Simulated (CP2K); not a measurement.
# NEXAFS of methanethiol from linear-response TDDFT, part 2 of 3

Aim: the absorption lines of gas-phase methanethiol (C K and S L₂,₃ edges), atom by atom, and how they depend on functional, basis and the core-level correction.

CP2K 2026.2; core excitations of methanethiol by linear-response TDDFT with core-valence separation.

So far. Step 2 (Geometry): The optimisation converged. Bond lengths (Å): C1–S2 1.823, C–H 1.096, S–H 1.351. Step 4 (GW2X correction, C K edge): Against PBEh(45%) in aug-cc-pVTZ, the leading line moves by +4.78 eV, to 288.18 eV.

## (6) GW2X correction, S L₂,₃ edge

Level of this step: core excitations by linear-response TDDFT with core-valence separation, all-electron GAPW, PBEh(45%), GW2X correction of the core level, spin-orbit coupling (CP2K).

Changed: GW2X switched on. The orbitals of the earlier run with this functional and basis are copied in, so most of the SCF is skipped.

run.inp reads:

```
&GLOBAL
  PROJECT mol
  RUN_TYPE ENERGY
  PRINT_LEVEL LOW
&END GLOBAL
&FORCE_EVAL
  &DFT
    BASIS_SET_FILE_NAME EMSL_BASIS_SETS
    POTENTIAL_FILE_NAME POTENTIAL
    AUTO_BASIS RI_XAS MEDIUM
    CHARGE 0
    &MGRID
      CUTOFF 300
      REL_CUTOFF 50
      NGRIDS 5
    &END MGRID
    &QS
      METHOD GAPW
    &END QS
    &POISSON
      PERIODIC NONE
      PSOLVER WAVELET
    &END POISSON
    &SCF
      SCF_GUESS RESTART
      EPS_SCF 1.0E-07
      MAX_SCF 60
    &END SCF
    &RELATIVISTIC
      METHOD ZORA
      ZORA_TYPE MP
      TRANSFORMATION ATOM
    &END RELATIVISTIC
    &XC
      &XC_FUNCTIONAL
        &HYB_GGA_XC_PBEH
          _BETA 0.45
        &END HYB_GGA_XC_PBEH
      &END XC_FUNCTIONAL
      &HF
        FRACTION 0.45
        &MEMORY
          MAX_MEMORY 3000
        &END MEMORY
      &END HF
    &END XC
    &XAS_TDP
      &DONOR_STATES
        DEFINE_EXCITED BY_INDEX
        ATOM_LIST 2
        STATE_TYPES 2p
        N_SEARCH 6
        LOCALIZE
      &END DONOR_STATES
      TAMM_DANCOFF T
      N_EXCITED 16
      EXCITATIONS RCS_SINGLET
      EXCITATIONS RCS_TRIPLET
      SOC
      GRID S 150 200
      &KERNEL
        RI_REGION 3
        &XC_FUNCTIONAL
          &HYB_GGA_XC_PBEH
            _BETA 0.45
          &END HYB_GGA_XC_PBEH
        &END XC_FUNCTIONAL
        &EXACT_EXCHANGE
          FRACTION 0.45
        &END EXACT_EXCHANGE
      &END KERNEL
      &GW2X
      &END GW2X
    &END XAS_TDP
    &LOCALIZE
    &END LOCALIZE
  &END DFT
  &SUBSYS
    &CELL
      ABC 12 12 12
      PERIODIC NONE
    &END CELL
    &TOPOLOGY
      &CENTER_COORDINATES
      &END CENTER_COORDINATES
    &END TOPOLOGY
    &COORD
      C    -0.494993   -0.016667    0.010396
      S     1.131580    0.799286   -0.102741
      H    -0.619548   -0.532457    0.969384
      H    -1.240824    0.784567   -0.054671
      H    -0.655270   -0.713181   -0.820194
      H     1.879055   -0.321548   -0.002175
    &END COORD
    &KIND C
      BASIS_SET aug-cc-pVTZ
      POTENTIAL ALL
    &END KIND
    &KIND S
      BASIS_SET aug-cc-pVTZ
      POTENTIAL ALL
    &END KIND
    &KIND H
      BASIS_SET aug-cc-pVTZ
      POTENTIAL ALL
    &END KIND
  &END SUBSYS
&END FORCE_EVAL
```

Command:

```
OMP_NUM_THREADS=2 cp2k.psmp -i run.inp -o run.out
```

Numbers of over 12 decimals in the logs are rounded to 6 here.

The program printed:

```text
 [... SCF ...]
 Total energy:                                              -440.110616
 [...]
  # Start of calculations for donor state of type 2p for atom   2 of kind S
    The following localized MO(s) have been associated with the donor state(s)
    based on the overlap with the components of a minimal STO basis:
                                             Spin   MO index     overlap(sum)
                                                1          4          1.32969
[...]
First SOC XAS excitation energy (eV):                    164.525525
    Ionization potentials for XPS (GW2X + SOC):              170.080166
                                                             169.088936
                                                             169.043050
  !===========================================================================!
  !     End of TDDFPT driven X-rays absorption spectroscopy calculations      !
  !===========================================================================!
 ENERGY| Total FORCE_EVAL ( QS ) energy [hartree]           -439.285136
```

Elapsed: 31 s, on 2 threads of Arm Neoverse V1, shared host; peak memory 2.2 GiB.

The closing ENERGY line (-439.285 Ha) differs from the SCF total energy (-440.111 Ha); it is printed after the GW2X step and isn't used here.

The lowest line over the strength cut lies at 164.57 eV, against 162.31 eV (PBEh(45%), aug-cc-pVTZ).

Core ionisation energies at this level: S2 169.04/169.09/170.08 eV; the 2p½ level lies 1.01 eV above the 2p3/2 pair.

## (7) Another functional, C K edge

Changed: functional from PBEh(45%) to PBE.

run.inp reads:

```
&GLOBAL
  PROJECT mol
  RUN_TYPE ENERGY
  PRINT_LEVEL LOW
&END GLOBAL
&FORCE_EVAL
  &DFT
    BASIS_SET_FILE_NAME EMSL_BASIS_SETS
    POTENTIAL_FILE_NAME POTENTIAL
    AUTO_BASIS RI_XAS MEDIUM
    CHARGE 0
    &MGRID
      CUTOFF 300
      REL_CUTOFF 50
      NGRIDS 5
    &END MGRID
    &QS
      METHOD GAPW
    &END QS
    &POISSON
      PERIODIC NONE
      PSOLVER WAVELET
    &END POISSON
    &SCF
      SCF_GUESS ATOMIC
      EPS_SCF 1.0E-07
      MAX_SCF 60
    &END SCF
    &XC
      &XC_FUNCTIONAL
        &PBE
        &END PBE
      &END XC_FUNCTIONAL
    &END XC
    &XAS_TDP
      &DONOR_STATES
        DEFINE_EXCITED BY_INDEX
        ATOM_LIST 1
        STATE_TYPES 1s
        N_SEARCH 6
        LOCALIZE
      &END DONOR_STATES
      TAMM_DANCOFF T
      N_EXCITED 30
      GRID C 150 200
      &KERNEL
        RI_REGION 3
        &XC_FUNCTIONAL
          &PBE
          &END PBE
        &END XC_FUNCTIONAL
      &END KERNEL
    &END XAS_TDP
    &LOCALIZE
    &END LOCALIZE
  &END DFT
  &SUBSYS
    &CELL
      ABC 12 12 12
      PERIODIC NONE
    &END CELL
    &TOPOLOGY
      &CENTER_COORDINATES
      &END CENTER_COORDINATES
    &END TOPOLOGY
    &COORD
      C    -0.494993   -0.016667    0.010396
      S     1.131580    0.799286   -0.102741
      H    -0.619548   -0.532457    0.969384
      H    -1.240824    0.784567   -0.054671
      H    -0.655270   -0.713181   -0.820194
      H     1.879055   -0.321548   -0.002175
    &END COORD
    &KIND C
      BASIS_SET aug-cc-pVTZ
      POTENTIAL ALL
    &END KIND
    &KIND S
      BASIS_SET aug-cc-pVTZ
      POTENTIAL ALL
    &END KIND
    &KIND H
      BASIS_SET aug-cc-pVTZ
      POTENTIAL ALL
    &END KIND
  &END SUBSYS
&END FORCE_EVAL
```

The program printed:

```text
 [... SCF ...]
 Total energy:                                              -438.499669
 [...]
  # Start of calculations for donor state of type 1s for atom   1 of kind C
    The following localized MO(s) have been associated with the donor state(s)
    based on the overlap with the components of a minimal STO basis:
                                             Spin   MO index     overlap(sum)
                                                1          2          1.00793
    The next best overlap for spin 1 is 0.00000 for MO with index    1
    Mulliken population analysis retricted to the associated MO(s) yields:
                                                  Spin  MO index     charge
                                                     1         2      1.009
    Calculations done:
    First singlet XAS excitation energy (eV):                269.094460
  !===========================================================================!
  !     End of TDDFPT driven X-rays absorption spectroscopy calculations      !
  !===========================================================================!
 ENERGY| Total FORCE_EVAL ( QS ) energy [hartree]           -438.499669
```

Run time: 30 s. Hardware: 2 threads; peak memory 1.2 GiB.

Against PBEh(45%) in aug-cc-pVTZ, the leading line moves by -13.73 eV, to 269.67 eV; the strength of C1's goes from 0.0347 to 0.0030, so the two may not be the same state. The next line of C1 over the strength cut lies 0.54 eV higher, against 0.72.

## (8) Another functional, S L₂,₃ edge

Changed: functional from PBEh(45%) to PBE.

run.inp reads:

```
&GLOBAL
  PROJECT mol
  RUN_TYPE ENERGY
  PRINT_LEVEL LOW
&END GLOBAL
&FORCE_EVAL
  &DFT
    BASIS_SET_FILE_NAME EMSL_BASIS_SETS
    POTENTIAL_FILE_NAME POTENTIAL
    AUTO_BASIS RI_XAS MEDIUM
    CHARGE 0
    &MGRID
      CUTOFF 300
      REL_CUTOFF 50
      NGRIDS 5
    &END MGRID
    &QS
      METHOD GAPW
    &END QS
    &POISSON
      PERIODIC NONE
      PSOLVER WAVELET
    &END POISSON
    &SCF
      SCF_GUESS ATOMIC
      EPS_SCF 1.0E-07
      MAX_SCF 60
    &END SCF
    &RELATIVISTIC
      METHOD ZORA
      ZORA_TYPE MP
      TRANSFORMATION ATOM
    &END RELATIVISTIC
    &XC
      &XC_FUNCTIONAL
        &PBE
        &END PBE
      &END XC_FUNCTIONAL
    &END XC
    &XAS_TDP
      &DONOR_STATES
        DEFINE_EXCITED BY_INDEX
        ATOM_LIST 2
        STATE_TYPES 2p
        N_SEARCH 6
        LOCALIZE
      &END DONOR_STATES
      TAMM_DANCOFF T
      N_EXCITED 16
      EXCITATIONS RCS_SINGLET
      EXCITATIONS RCS_TRIPLET
      SOC
      GRID S 150 200
      &KERNEL
        RI_REGION 3
        &XC_FUNCTIONAL
          &PBE
          &END PBE
        &END XC_FUNCTIONAL
      &END KERNEL
    &END XAS_TDP
    &LOCALIZE
    &END LOCALIZE
  &END DFT
  &SUBSYS
    &CELL
      ABC 12 12 12
      PERIODIC NONE
    &END CELL
    &TOPOLOGY
      &CENTER_COORDINATES
      &END CENTER_COORDINATES
    &END TOPOLOGY
    &COORD
      C    -0.494993   -0.016667    0.010396
      S     1.131580    0.799286   -0.102741
      H    -0.619548   -0.532457    0.969384
      H    -1.240824    0.784567   -0.054671
      H    -0.655270   -0.713181   -0.820194
      H     1.879055   -0.321548   -0.002175
    &END COORD
    &KIND C
      BASIS_SET aug-cc-pVTZ
      POTENTIAL ALL
    &END KIND
    &KIND S
      BASIS_SET aug-cc-pVTZ
      POTENTIAL ALL
    &END KIND
    &KIND H
      BASIS_SET aug-cc-pVTZ
      POTENTIAL ALL
    &END KIND
  &END SUBSYS
&END FORCE_EVAL
```

The program printed:

```text
 [... SCF ...]
 Total energy:                                              -440.031301
 [...]
  # Start of calculations for donor state of type 2p for atom   2 of kind S
    The following localized MO(s) have been associated with the donor state(s)
    based on the overlap with the components of a minimal STO basis:
                                             Spin   MO index     overlap(sum)
                                                1          4          1.29641
[...]
1         6      1.001
    Calculations done:
    First singlet XAS excitation energy (eV):                154.076397
    First triplet XAS excitation energy (eV):                154.022346
    First SOC XAS excitation energy (eV):                    153.691814
  !===========================================================================!
  !     End of TDDFPT driven X-rays absorption spectroscopy calculations      !
  !===========================================================================!
 ENERGY| Total FORCE_EVAL ( QS ) energy [hartree]           -440.031301
```

Run time: 36 s. Hardware: 2 threads; peak memory 1.1 GiB; 59 s of CPU time.

The lowest line over the strength cut lies at 153.89 eV, against 162.31 eV (PBEh(45%), aug-cc-pVTZ).

## (9) Another functional, C K edge

Changed: functional from PBEh(45%) to PBEh(60%).

run.inp reads:

```
&GLOBAL
  PROJECT mol
  RUN_TYPE ENERGY
  PRINT_LEVEL LOW
&END GLOBAL
&FORCE_EVAL
  &DFT
    BASIS_SET_FILE_NAME EMSL_BASIS_SETS
    POTENTIAL_FILE_NAME POTENTIAL
    AUTO_BASIS RI_XAS MEDIUM
    CHARGE 0
    &MGRID
      CUTOFF 300
      REL_CUTOFF 50
      NGRIDS 5
    &END MGRID
    &QS
      METHOD GAPW
    &END QS
    &POISSON
      PERIODIC NONE
      PSOLVER WAVELET
    &END POISSON
    &SCF
      SCF_GUESS ATOMIC
      EPS_SCF 1.0E-07
      MAX_SCF 60
    &END SCF
    &XC
      &XC_FUNCTIONAL
        &HYB_GGA_XC_PBEH
          _BETA 0.60
        &END HYB_GGA_XC_PBEH
      &END XC_FUNCTIONAL
      &HF
        FRACTION 0.6
        &MEMORY
          MAX_MEMORY 3000
        &END MEMORY
      &END HF
    &END XC
    &XAS_TDP
      &DONOR_STATES
        DEFINE_EXCITED BY_INDEX
        ATOM_LIST 1
        STATE_TYPES 1s
        N_SEARCH 6
        LOCALIZE
      &END DONOR_STATES
      TAMM_DANCOFF T
      N_EXCITED 30
      GRID C 150 200
      &KERNEL
        RI_REGION 3
        &XC_FUNCTIONAL
          &HYB_GGA_XC_PBEH
            _BETA 0.60
          &END HYB_GGA_XC_PBEH
        &END XC_FUNCTIONAL
        &EXACT_EXCHANGE
          FRACTION 0.6
        &END EXACT_EXCHANGE
      &END KERNEL
    &END XAS_TDP
    &LOCALIZE
    &END LOCALIZE
  &END DFT
  &SUBSYS
    &CELL
      ABC 12 12 12
      PERIODIC NONE
    &END CELL
    &TOPOLOGY
      &CENTER_COORDINATES
      &END CENTER_COORDINATES
    &END TOPOLOGY
    &COORD
      C    -0.494993   -0.016667    0.010396
      S     1.131580    0.799286   -0.102741
      H    -0.619548   -0.532457    0.969384
      H    -1.240824    0.784567   -0.054671
      H    -0.655270   -0.713181   -0.820194
      H     1.879055   -0.321548   -0.002175
    &END COORD
    &KIND C
      BASIS_SET aug-cc-pVTZ
      POTENTIAL ALL
    &END KIND
    &KIND S
      BASIS_SET aug-cc-pVTZ
      POTENTIAL ALL
    &END KIND
    &KIND H
      BASIS_SET aug-cc-pVTZ
      POTENTIAL ALL
    &END KIND
  &END SUBSYS
&END FORCE_EVAL
```

The program printed:

```text
 [... SCF ...]
 Total energy:                                              -438.606037
 [...]
  # Start of calculations for donor state of type 1s for atom   1 of kind C
    The following localized MO(s) have been associated with the donor state(s)
    based on the overlap with the components of a minimal STO basis:
                                             Spin   MO index     overlap(sum)
                                                1          2          1.00325
    The next best overlap for spin 1 is 0.00000 for MO with index    1
    Mulliken population analysis retricted to the associated MO(s) yields:
                                                  Spin  MO index     charge
                                                     1         2      1.004
    Calculations done:
    First singlet XAS excitation energy (eV):                287.539354
  !===========================================================================!
  !     End of TDDFPT driven X-rays absorption spectroscopy calculations      !
  !===========================================================================!
 ENERGY| Total FORCE_EVAL ( QS ) energy [hartree]           -438.606037
```

Run time: 56 s. Hardware: 2 threads; peak memory 2.1 GiB.

Against PBEh(45%) in aug-cc-pVTZ, the leading line moves by +4.14 eV, to 287.54 eV; the strength of C1's goes from 0.0347 to 0.0530. The next line of C1 over the strength cut lies 1.31 eV higher, against 0.72.

(Continued in part 3 of 3.)

[Banner, clock and machine lines of the logs are left out without a mark of their own.]

[Logs are printed without paths, hosts, clocks, repeated set-up lines and the standing remarks that a program may print on its own settings, such as how far it seeks lower states.]

[Hosts, paths, dates, database ids (printed as entryN), source tags and the programs' standing remarks are cut or masked in the printed files.]
